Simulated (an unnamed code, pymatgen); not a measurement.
# From a powder pattern to the unit cell

The list is the powder pattern of one crystalline phase, taken with neutrons of λ = 2.0775 Å. Its formula is Tl2FeO4.

The pattern is calculated, not measured: kinematic powder neutron diffraction, constant wavelength, bound coherent scattering lengths of natural elements, Lorentz factor 1/(sin² θ cos θ), nuclear scattering alone (pymatgen; no thermal factor). Listed are lines of intensity 0.1 or more between 10° and 80°.

2θ in degrees (relative intensity): 19.814 (1.5), 40.253 (16), 43.704 (100), 44.581 (1.0), 49.228 (1.1), 60.914 (4.0), 61.611 (58), 62.148 (13), 64.880 (95), 68.574 (0.7), 79.181 (23), 79.663 (37)

Q: What are the crystal system, the lattice parameters and the possible space groups?

A cell with tetragonal axes accounts for every line: 1/d² = (h² + k²)/a² + l²/c². Least squares over the listed lines gives 1/a² = 0.066669 and 1/c² = 0.006858 Å⁻².

| 2θ (°) | 1/d² obs | hkl | 1/d² calc |
| --- | --- | --- | --- |
| 19.814 | 0.02743 | 002 | 0.02743 |
| 40.253 | 0.10973 | 004 | 0.10973 |
| 43.704 | 0.12840 | 103 | 0.12839 |
| 44.581 | 0.13334 | 110 | 0.13334 |
| 49.228 | 0.16077 | 112 | 0.16077 |
| 60.914 | 0.23813 | 105 | 0.23813 |
| 61.611 | 0.24307 | 114 | 0.24307 |
| 62.148 | 0.24690 | 006 | 0.24690 |
| 64.880 | 0.26667 | 200 | 0.26668 |
| 68.574 | 0.29411 | 202 | 0.29411 |
| 79.181 | 0.37641 | 204 | 0.37641 |
| 79.663 | 0.38024 | 116 | 0.38024 |

Cell: a = 3.8729 Å, c = 12.0751 Å; volume 181.1 Å³.

All indices obey h+k+l=2n, so the lattice is body-centred (I). The space group sets no further condition on zones or rows. Absences alone leave I4, I-4, I4/m, I422, I4mm, I-4m2, I-42m and I4/mmm; intensities must choose among them.

In the model, 2 formula units of Tl2FeO4 fill the cell, 12.9 Å³ a site, density 9.69 g/cm³.

The structure behind the pattern is Tl₂FeO₄ in I4/mmm (no. 139):

| site | atom | x | y | z |
| --- | --- | --- | --- | --- |
| 4e | Tl | 0 | 0 | 0.3455 |
| 2a | Fe | 0 | 0 | 0 |
| 4c | O | 1/2 | 0 | 0 |
| 4d | O | 1/2 | 0 | 1/4 |

The structure is made up (other elements in a known structure type) and was relaxed with DFT (PBEsol) in that symmetry; it need not be stable.

Run times and hardware (Tl2FeO4), all on 4 threads of AMD EPYC 7B13 (Zen 3), shared host:

| program | run | level | atoms | k-mesh | cutoff | wall time |
| --- | --- | --- | --- | --- | --- | --- |
| pymatgen | neutron powder pattern | – | – | – | – | 1.6 s |
| unnamed code | cell relaxation | PBEsol, spin-polarised | 7 | 9×9×9 | 420 eV | 53 s |

[A formula made up here can match a known compound.]
